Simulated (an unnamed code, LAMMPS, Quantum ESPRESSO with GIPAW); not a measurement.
# NMR parameters of a model of aluminosilicate glass, Si6Al6O21, part 2 of 3

LAMMPS, the unnamed code and Quantum ESPRESSO with GIPAW; PBE.

So far: A classical quench; Relaxation by DFT.

## Step 3: Field gradients

Nuclei with spin above ½ feel the field gradient, which sets the width and offset of their lines. It is a ground-state property, so one SCF run gives it.

This step: DFT, PBE, plane waves, PAW, scalar-relativistic, field gradients; PAW set soft_1, on the relaxed atoms.

input.yaml reads:

```yaml
crystal:
  lattice:
    - [7.85154217, 0.1263309, -0.46384174]
    - [0.1263309, 7.51046138, 0.09004513]
    - [-0.46384174, 0.09004513, 7.60527322]
  atoms:
    - { symbol: Si, position: [0.97400022, 0.5199096, 0.17774224] }
    - { symbol: Si, position: [0.6941727, 0.47437841, 0.42852895] }
[... 25 atom lines left out ...]
    - { symbol: O, position: [0.31758479, 0.48919073, 0.8523292] }
    - { symbol: O, position: [0.13920994, 0.79382675, 0.74754603] }
    - { symbol: O, position: [0.94500697, 0.96757281, 0.44776894] }
    - { symbol: O, position: [0.48398397, 0.76586754, 0.73406141] }
    - { symbol: O, position: [0.84071074, 0.07022735, 0.78765373] }
    - { symbol: O, position: [1.00861202, 0.07669504, 0.13808822] }
  symmetry: { detect: false }
kpoints:
  mp_grid: { grid: [2, 2, 2] }
scf:
  occupations: { method: fixed }
hamiltonian:
  xc: pbe
  pseudopotentials: { kind: paw, frozen_core: stored, paw: { folder: soft_1 } }
output:
  forces: true
  stress: true
  efg: { quadrupole_moments_barn: { Al: 0.1466, O: -0.02558 } }
  write_density: true
  write_potential: true
  elf: true
  volumetric_format: npy
```

The run is started by

```console
dft run input.yaml --threads 8 --pin off --max-ram 16384MiB --backend cpu --events-out ev --progress --plain --runs-dir out
```

What it wrote:

```text
[... set-up, SCF cycles and energies left out ...]
--- PAW observables at the nuclei: V_zz in 10²¹ V/m², potentials from the cell's mean, atoms counted from 1 ---
  atom   1  Si V_zz =    -3.658257   η = 0.5202   by run symmetry: not_imposed
            electrostatic potential = -1354.067691 V   contact ρ = none
  atom   2  Si V_zz =    +1.389432   η = 0.7500   by run symmetry: not_imposed
            electrostatic potential = -1353.689044 V   contact ρ = none
  atom   3  Si V_zz =    -1.446892   η = 0.2366   by run symmetry: not_imposed
            electrostatic potential = -1354.635177 V   contact ρ = none
  atom   4  Si V_zz =    +2.303968   η = 0.0845   by run symmetry: not_imposed
            electrostatic potential = -1355.009785 V   contact ρ = none
  atom   5  Si V_zz =    +3.154335   η = 0.8173   by run symmetry: not_imposed
            electrostatic potential = -1354.539664 V   contact ρ = none
  atom   6  Si V_zz =    +1.123012   η = 0.8230   by run symmetry: not_imposed
            electrostatic potential = -1353.708968 V   contact ρ = none
  atom   7  Al V_zz =    -6.492801   η = 0.4897   by run symmetry: not_imposed   C_q = -23.0155 MHz
            electrostatic potential = -1225.838105 V   contact ρ = none
  atom   8  Al V_zz =    +2.762205   η = 0.7440   by run symmetry: not_imposed   C_q = +9.7914 MHz
            electrostatic potential = -1225.744923 V   contact ρ = none
  atom   9  Al V_zz =    +4.577602   η = 0.5501   by run symmetry: not_imposed   C_q = +16.2266 MHz
            electrostatic potential = -1225.140225 V   contact ρ = none
  atom  10  Al V_zz =    +4.277484   η = 0.1824   by run symmetry: not_imposed   C_q = +15.1627 MHz
            electrostatic potential = -1225.649257 V   contact ρ = none
  atom  11  Al V_zz =    -4.754160   η = 0.2231   by run symmetry: not_imposed   C_q = -16.8524 MHz
            electrostatic potential = -1225.041522 V   contact ρ = none
  atom  12  Al V_zz =    +3.127834   η = 0.2907   by run symmetry: not_imposed   C_q = +11.0875 MHz
            electrostatic potential = -1224.673104 V   contact ρ = none
  atom  13  O  V_zz =    +5.610542   η = 0.6195   by run symmetry: not_imposed   C_q = -3.4702 MHz
            electrostatic potential = -620.359517 V   contact ρ = none
  atom  14  O  V_zz =    +7.840925   η = 0.3684   by run symmetry: not_imposed   C_q = -4.8498 MHz
            electrostatic potential = -619.407464 V   contact ρ = none
  atom  15  O  V_zz =    +8.778935   η = 0.1394   by run symmetry: not_imposed   C_q = -5.4300 MHz
            electrostatic potential = -619.746630 V   contact ρ = none
  atom  16  O  V_zz =    +6.000028   η = 0.4932   by run symmetry: not_imposed   C_q = -3.7111 MHz
            electrostatic potential = -619.370798 V   contact ρ = none
  atom  17  O  V_zz =    -8.313676   η = 0.1463   by run symmetry: not_imposed   C_q = +5.1422 MHz
            electrostatic potential = -617.963406 V   contact ρ = none
  atom  18  O  V_zz =    +8.631007   η = 0.5181   by run symmetry: not_imposed   C_q = -5.3385 MHz
            electrostatic potential = -618.782484 V   contact ρ = none
  atom  19  O  V_zz =    -7.058353   η = 0.9825   by run symmetry: not_imposed   C_q = +4.3657 MHz
            electrostatic potential = -618.108958 V   contact ρ = none
  atom  20  O  V_zz =    -5.265284   η = 0.2238   by run symmetry: not_imposed   C_q = +3.2567 MHz
            electrostatic potential = -618.917229 V   contact ρ = none
  atom  21  O  V_zz =   +10.995235   η = 0.1242   by run symmetry: not_imposed   C_q = -6.8008 MHz
            electrostatic potential = -618.265134 V   contact ρ = none
  atom  22  O  V_zz =    +8.630518   η = 0.3779   by run symmetry: not_imposed   C_q = -5.3382 MHz
            electrostatic potential = -618.687630 V   contact ρ = none
  atom  23  O  V_zz =   +10.537337   η = 0.2661   by run symmetry: not_imposed   C_q = -6.5176 MHz
            electrostatic potential = -618.448469 V   contact ρ = none
  atom  24  O  V_zz =    -7.758121   η = 0.7850   by run symmetry: not_imposed   C_q = +4.7986 MHz
            electrostatic potential = -617.917124 V   contact ρ = none
  atom  25  O  V_zz =   +10.486953   η = 0.1084   by run symmetry: not_imposed   C_q = -6.4864 MHz
            electrostatic potential = -619.031998 V   contact ρ = none
  atom  26  O  V_zz =    -7.800527   η = 0.7202   by run symmetry: not_imposed   C_q = +4.8248 MHz
            electrostatic potential = -618.103141 V   contact ρ = none
  atom  27  O  V_zz =    +5.779737   η = 0.1375   by run symmetry: not_imposed   C_q = -3.5749 MHz
            electrostatic potential = -620.279933 V   contact ρ = none
  atom  28  O  V_zz =    +7.775939   η = 0.4222   by run symmetry: not_imposed   C_q = -4.8096 MHz
            electrostatic potential = -619.252639 V   contact ρ = none
  atom  29  O  V_zz =    +8.150484   η = 0.1963   by run symmetry: not_imposed   C_q = -5.0413 MHz
            electrostatic potential = -619.466172 V   contact ρ = none
  atom  30  O  V_zz =    +9.457332   η = 0.0374   by run symmetry: not_imposed   C_q = -5.8496 MHz
            electrostatic potential = -619.823072 V   contact ρ = none
  atom  31  O  V_zz =    +8.534406   η = 0.3233   by run symmetry: not_imposed   C_q = -5.2787 MHz
            electrostatic potential = -618.753689 V   contact ρ = none
  atom  32  O  V_zz =    -6.762801   η = 0.6995   by run symmetry: not_imposed   C_q = +4.1829 MHz
            electrostatic potential = -618.223335 V   contact ρ = none
  atom  33  O  V_zz =    +7.165865   η = 0.2183   by run symmetry: not_imposed   C_q = -4.4322 MHz
            electrostatic potential = -620.135417 V   contact ρ = none
--- Band table (eV; the first three rows and the last of 8) ---
[...]
```

It took 9 s on 8 threads of Arm Neoverse V1, shared host; peak memory 2 GiB.

The largest coupling is 23.0 MHz, on Al7 (Al[4]).

## Step 4: Ground state in pw.x

The magnetic response is built on the occupied wave functions of its own program, converged tightly since errors pass straight into the currents.

A patched development version of Quantum ESPRESSO. The PAW files were made with ld1.x from the pslibrary 1.0.0 recipes, with GIPAW reconstruction switched on.

scf.in reads:

```
&control
  calculation = 'scf'
  prefix = 'x'
  outdir = './tmp/'
  pseudo_dir = './'
/
&system
  ibrav = 0
  nat = 33
  ntyp = 3
  ecutwfc = 50
  ecutrho = 330
  nbnd = 84
  nosym = .true.
/
&electrons
  conv_thr = 1.0d-09
  mixing_beta = 0.7
  electron_maxstep = 100
/
ATOMIC_SPECIES
  Si 28.085 Si.pbe-n-kjpaw_psl.1.0.0-gipaw.UPF
  Al 26.982 Al.pbe-n-kjpaw_psl.1.0.0-gipaw.UPF
  O 15.999 O.pbe-n-kjpaw_psl.1.0.0-gipaw.UPF
CELL_PARAMETERS angstrom
  7.85154217 0.12633090 -0.46384174
  0.12633090 7.51046138 0.09004513
  -0.46384174 0.09004513 7.60527322
ATOMIC_POSITIONS crystal
  Si 0.97400022 0.51990960 0.17774224
  Si 0.69417270 0.47437841 0.42852895
  Si 0.53129381 0.80801148 0.53575779
  Si 0.89861053 0.93706801 0.23759404
  Si 0.31870778 0.70208338 0.82786726
  Si 0.65388006 0.14384381 0.68570076
  Al 0.33860114 0.29320871 0.30845183
  Al 0.31603373 0.28370074 0.75031072
  Al 0.02386792 0.98447960 0.66532663
  Al 0.98480811 0.20186392 0.94667471
  Al 0.49774429 0.00893465 0.05306034
  Al 0.35322740 0.64636513 0.22112068
  O 0.36281134 0.15285511 0.14180044
  O 0.92617627 0.42094069 0.99317129
  O 0.69518807 0.95505283 0.16464829
  O 0.36653976 0.78914211 0.39309929
  O 0.38107720 0.78444795 0.03166957
  O 0.59647096 0.01014728 0.52961538
  O 0.51262288 0.46328025 0.28983094
  O 0.13394677 0.16384373 0.78873203
  O 0.68867927 0.33686763 0.59682005
  O 0.69336118 0.67576521 0.50139081
  O 0.86411373 0.43672877 0.33108432
  O 0.51585899 0.14649757 0.83785882
  O 0.95939154 0.73443694 0.17751337
  O 0.18851298 0.48414260 0.22969981
  O 0.32566894 0.26944065 0.52828612
  O 0.31758479 0.48919073 0.85232920
  O 0.13920994 0.79382675 0.74754603
  O 0.94500697 0.96757281 0.44776894
  O 0.48398397 0.76586754 0.73406141
  O 0.84071074 0.07022735 0.78765373
  O 1.00861202 0.07669504 0.13808822
K_POINTS automatic
  2 2 2 1 1 1
```

The run is started by

```console
mpirun -np 8 pw.x -nk 2 -in scf.in > scf.out
```

What it wrote:

```text
bravais-lattice index     =            0
     lattice parameter (alat)  =      14.8651  a.u.
     unit-cell volume          =    3014.2222 (a.u.)^3
     number of atoms/cell      =           33
     number of atomic types    =            3
     number of electrons       =       168.00
     number of Kohn-Sham states=           84
     kinetic-energy cutoff     =      50.0000  Ry
     charge density cutoff     =     330.0000  Ry
     scf convergence threshold =      1.0E-09
     mixing beta               =       0.7000
     number of iterations used =            8  plain     mixing
     Exchange-correlation= SLA-PW-PBX-PBC
                           (   1   4   3   4   0   0   0)
[...]
Si                4.00    28.08500     Si( 1.00)
     Al                3.00    26.98200     Al( 1.00)
     O                 6.00    15.99900     O ( 1.00)

     No symmetry found
[...]
number of k points=     4
[...]
Dense  grid:   305027 G-vectors     FFT dimensions: (  90,  90,  90)

     Smooth grid:   143927 G-vectors     FFT dimensions: (  72,  64,  72)

     Check: negative core charge=   -0.000003

     Initial potential from superposition of free atoms

     starting charge     167.9829, renormalised to     168.0000
     Starting wfcs are  132 randomized atomic wfcs

     Self-consistent Calculation

     iteration #  1     ecut=    50.00 Ry     beta= 0.70
     Davidson diagonalization with overlap
     ethr =  1.00E-02,  avg # of iterations =  2.0

     total energy              =   -1388.92840584 Ry
     estimated scf accuracy    <      10.75778011 Ry

     iteration #  2     ecut=    50.00 Ry     beta= 0.70
     Davidson diagonalization with overlap
     ethr =  6.40E-03,  avg # of iterations =  6.8

     total energy              =   -1395.20536539 Ry
     estimated scf accuracy    <       3.82905654 Ry

     iteration #  3     ecut=    50.00 Ry     beta= 0.70
     Davidson diagonalization with overlap
     ethr =  2.28E-03,  avg # of iterations =  3.2

     total energy              =   -1395.36618479 Ry
     estimated scf accuracy    <       1.06610200 Ry

     iteration #  4     ecut=    50.00 Ry     beta= 0.70
     Davidson diagonalization with overlap
     ethr =  6.35E-04,  avg # of iterations =  6.0

     total energy              =   -1395.92502897 Ry
     estimated scf accuracy    <       0.11647699 Ry

     iteration #  5     ecut=    50.00 Ry     beta= 0.70
     Davidson diagonalization with overlap
     ethr =  6.93E-05,  avg # of iterations =  9.2

     total energy              =   -1395.94904185 Ry
     estimated scf accuracy    <       0.38744102 Ry

     iteration #  6     ecut=    50.00 Ry     beta= 0.70
     Davidson diagonalization with overlap
     ethr =  6.93E-05,  avg # of iterations =  5.0

     total energy              =   -1395.95912942 Ry
     estimated scf accuracy    <       0.05989786 Ry

[...]
total energy              =   -1396.00354664 Ry
[...]
iteration # 23     ecut=    50.00 Ry     beta= 0.70
     Davidson diagonalization with overlap
     ethr =  8.47E-12,  avg # of iterations =  6.0

     total energy              =   -1396.00354665 Ry
     estimated scf accuracy    <          5.2E-09 Ry

     iteration # 24     ecut=    50.00 Ry     beta= 0.70
     Davidson diagonalization with overlap
     ethr =  3.09E-12,  avg # of iterations =  2.0

     total energy              =   -1396.00354665 Ry
     estimated scf accuracy    <          2.5E-09 Ry

     iteration # 25     ecut=    50.00 Ry     beta= 0.70
     Davidson diagonalization with overlap
     ethr =  1.49E-12,  avg # of iterations =  5.0

     End of self-consistent calculation
     [one-electron energies left out]

!    total energy              =   -1396.00354665 Ry
     total all-electron energy =     -9558.720027 Ry
     estimated scf accuracy    <          1.4E-10 Ry

     The total energy is the sum of the following terms:
     one-electron contribution =    -417.41220392 Ry
     hartree contribution      =     302.76997326 Ry
     xc contribution           =    -212.97548076 Ry
     ewald contribution        =    -445.83659905 Ry
     one-center paw contrib.   =    -622.54923619 Ry

     convergence has been achieved in  25 iterations
[...]
JOB DONE.
```

## Step 5: GIPAW: job nmr

A weak, long-wave magnetic field induces currents, and the field that they make at each nucleus is its shielding.

nmr.in reads:

```
&inputgipaw
  job = 'nmr'
  prefix = 'x'
  tmp_dir = './tmp/'
  restart_mode = 'from_scratch'
  verbosity = 'low'
  q_gipaw = 0.01
  spline_ps = .true.
  conv_threshold = 1.0d-12
  use_nmr_macroscopic_shape = .false.
  pawproj(1) = .true.
  pawproj(2) = .true.
  pawproj(3) = .true.
/
```

The run is started by

```console
mpirun -np 8 gipaw.x -in nmr.in > nmr.out
```

What it wrote:

```text
[banner, memory and clock lines left out]
[a note of our patched build left out]

     Parallelizing q-star over 1 images

     IMPORTANT: XC functional enforced from input :
     Exchange-correlation= PBE
                           (   1   4   3   4   0   0   0)
     Any further DFT definition will be discarded
     Please, verify this is what you really want

     Check: negative core charge=   -0.000003
[...]
alpha_pv=     39.7600 eV

     spline_ps is .false., expect some extrapolation errors

     q-space interpolation up to    60.00 Rydberg

     GIPAW job: nmr
     NMR macroscopic correction: no
[...]
Computing the magnetic susceptibility     isolve=0    ethr=  0.1000E-11
     Starting from scratch
     k-point #    1 of     4      pool #  1
[...]
End of magnetic susceptibility calculation

     f-sum rule (1st term):
          -158.0963         -0.0002         -0.0018
            -0.0002       -158.1231         -0.0074
            -0.0013         -0.0071       -158.1201

     f-sum rule (2nd term):
            -3.5842          0.0017         -0.0029
             0.0019         -3.5556          0.0079
            -0.0028          0.0077         -3.5661

     f-sum rule (should be  -161.7122):
          -161.6805          0.0015         -0.0046
             0.0016       -161.6787          0.0005
            -0.0041          0.0006       -161.6862

[... susceptibilities left out ...]
     Contributions to the NMR chemical shifts: -------------------------------

     Macroscopic shape contribution in ppm:                    0.00
             0.0000          0.0000          0.0000
             0.0000          0.0000          0.0000
             0.0000          0.0000          0.0000

     Core contribution in ppm:

     Atom  1  Si  pos: (  0.970049  0.514071  0.120364)  core sigma:         837.79
     Atom  2  Si  pos: (  0.675225  0.468976  0.378810)  core sigma:         837.79
     Atom  3  Si  pos: (  0.511686  0.786131  0.495904)  core sigma:         837.79
     Atom  4  Si  pos: (  0.897970  0.911836  0.187451)  core sigma:         837.79
     Atom  5  Si  pos: (  0.280571  0.684924  0.789646)  core sigma:         837.79
     Atom  6  Si  pos: (  0.614535  0.155688  0.626042)  core sigma:         837.79
     Atom  7  Al  pos: (  0.324489  0.288916  0.281609)  core sigma:         766.76
     Atom  8  Al  pos: (  0.275756  0.284533  0.710030)  core sigma:         766.76
     Atom  9  Al  pos: (  0.000402  0.947952  0.653116)  core sigma:         766.76
     Atom 10  Al  pos: (  0.930388  0.219386  0.859508)  core sigma:         766.76
     Atom 11  Al  pos: (  0.493829  0.017132  0.022052)  core sigma:         766.76
     Atom 12  Al  pos: (  0.349909  0.625334  0.200355)  core sigma:         766.76
     Atom 13  O   pos: (  0.356227  0.153391  0.117452)  core sigma:         271.07
     Atom 14  O   pos: (  0.872642  0.428145  0.910427)  core sigma:         271.07
     Atom 15  O   pos: (  0.699518  0.924906  0.129126)  core sigma:         271.07
     Atom 16  O   pos: (  0.355349  0.763836  0.367478)  core sigma:         271.07
     Atom 17  O   pos: (  0.391096  0.755451  0.017128)  core sigma:         271.07
[...]
Atom 33  O   pos: (  0.999816  0.091005  0.074911)  core sigma:         271.07

     Bare contribution in ppm:

     Atom  1  Si  pos: (  0.970049  0.514071  0.120364)  bare sigma:         -26.28
[...]
Atom  2  Si  pos: (  0.675225  0.468976  0.378810)  bare sigma:         -26.58
[...]
Atom  3  Si  pos: (  0.511686  0.786131  0.495904)  bare sigma:         -27.19
[...]
Atom  4  Si  pos: (  0.897970  0.911836  0.187451)  bare sigma:         -26.10
[...]
Atom  5  Si  pos: (  0.280571  0.684924  0.789646)  bare sigma:         -26.76
[...]
Atom  9  Al  pos: (  0.000402  0.947952  0.653116)  Total sigma:         506.68
[...]
Al      9    anisotropy:     72.10    eta:    0.8810
[...]
Atom 10  Al  pos: (  0.930388  0.219386  0.859508)  Total sigma:         490.38
[...]
Al     10    anisotropy:    -70.69    eta:    0.3599
[...]
Atom 11  Al  pos: (  0.493829  0.017132  0.022052)  Total sigma:         507.50
[...]
Al     11    anisotropy:     94.06    eta:    0.4701
[...]
Atom 12  Al  pos: (  0.349909  0.625334  0.200355)  Total sigma:         493.97
[...]
Al     12    anisotropy:    -53.04    eta:    0.3888
[...]
Atom 13  O   pos: (  0.356227  0.153391  0.117452)  Total sigma:         224.87
[...]
O      13    anisotropy:     49.93    eta:    0.1210
[...]
Atom 14  O   pos: (  0.872642  0.428145  0.910427)  Total sigma:         213.96
[...]
O      14    anisotropy:     48.75    eta:    0.6630
[...]
Atom 15  O   pos: (  0.699518  0.924906  0.129126)  Total sigma:         218.78
[...]
O      15    anisotropy:     80.29    eta:    0.1437
[...]
Atom 16  O   pos: (  0.355349  0.763836  0.367478)  Total sigma:         207.25
[...]
O      16    anisotropy:     38.49    eta:    0.2544
[...]
Atom 17  O   pos: (  0.391096  0.755451  0.017128)  Total sigma:         203.34
[...]
O      17    anisotropy:     55.81    eta:    0.8246
[...]
Atom 18  O   pos: (  0.564290  0.025330  0.476989)  Total sigma:         186.33
[...]
O      18    anisotropy:     45.89    eta:    0.1749
[...]
Atom 19  O   pos: (  0.502015  0.453877  0.255291)  Total sigma:         194.54
[...]
O      19    anisotropy:     44.28    eta:    0.1458
[...]
Atom 20  O   pos: (  0.089819  0.167613  0.756542)  Total sigma:         212.59
[...]
O      20    anisotropy:     61.72    eta:    0.2437
[...]
Atom 21  O   pos: (  0.657610  0.339523  0.540267)  Total sigma:         199.41
[...]
O      21    anisotropy:     78.48    eta:    0.1827
[...]
Atom 22  O   pos: (  0.673353  0.662076  0.451607)  Total sigma:         188.08
[...]
O      22    anisotropy:     40.71    eta:    0.2758
[...]
Atom 23  O   pos: (  0.849990  0.434643  0.274146)  Total sigma:         205.64
[...]
O      23    anisotropy:     79.03    eta:    0.1538
[...]
Atom 24  O   pos: (  0.467842  0.157747  0.781321)  Total sigma:         198.70
[...]
O      24    anisotropy:     48.94    eta:    0.5948
[...]
Atom 25  O   pos: (  0.958926  0.718659  0.123460)  Total sigma:         202.59
[...]
O      25    anisotropy:     92.67    eta:    0.2480
[...]
Atom 26  O   pos: (  0.182391  0.467902  0.216505)  Total sigma:         196.70
[...]
O      26    anisotropy:     70.82    eta:    0.2667
[...]
Atom 27  O   pos: (  0.298236  0.268532  0.494640)  Total sigma:         217.13
[...]
O      27    anisotropy:     51.28    eta:    0.3714
[...]
Atom 28  O   pos: (  0.274589  0.481922  0.810925)  Total sigma:         223.20
[...]
O      28    anisotropy:     76.08    eta:    0.3003
[...]
Atom 29  O   pos: (  0.107619  0.768715  0.723624)  Total sigma:         220.64
[...]
O      29    anisotropy:     70.88    eta:    0.0669
[...]
Atom 30  O   pos: (  0.932376  0.944113  0.388266)  Total sigma:         229.19
[...]
O      30    anisotropy:     81.11    eta:    0.0754
[...]
Atom 31  O   pos: (  0.452094  0.747403  0.689936)  Total sigma:         188.83
[...]
O      31    anisotropy:     70.37    eta:    0.3364
[...]
Atom 32  O   pos: (  0.793822  0.089569  0.712753)  Total sigma:         193.78
[...]
O      32    anisotropy:     61.86    eta:    0.1869
[...]
Atom 33  O   pos: (  0.999816  0.091005  0.074911)  Total sigma:         204.32
[...]
O      33    anisotropy:     57.63    eta:    0.2285
[...]
```

This build of gipaw.x prints that it isn't audited and that its numbers are no references by themselves.

The f-sum rule, a check on cutoff and mesh, is missed by at most 0.034 electrons on its diagonal, or 0.001 an atom.

(Continued in part 3 of 3.)

[Banner, clock, file and message-heading lines were taken out of the pw.x and gipaw.x logs.]

[Logs are printed without paths, hosts, clocks, repeated set-up lines and the standing remarks that a program may print on its own settings, such as how far it seeks lower states.]

[Hosts, paths, dates, database ids (printed as entryN), source tags and the programs' standing remarks are cut or masked in the printed files.]

[Where a shifted k mesh is named, it is that of the shielding runs; field gradients and relaxations by the unnamed code can have run on the unshifted mesh.]

[This study's Quantum ESPRESSO runs used a patched development version (8.0dev).]
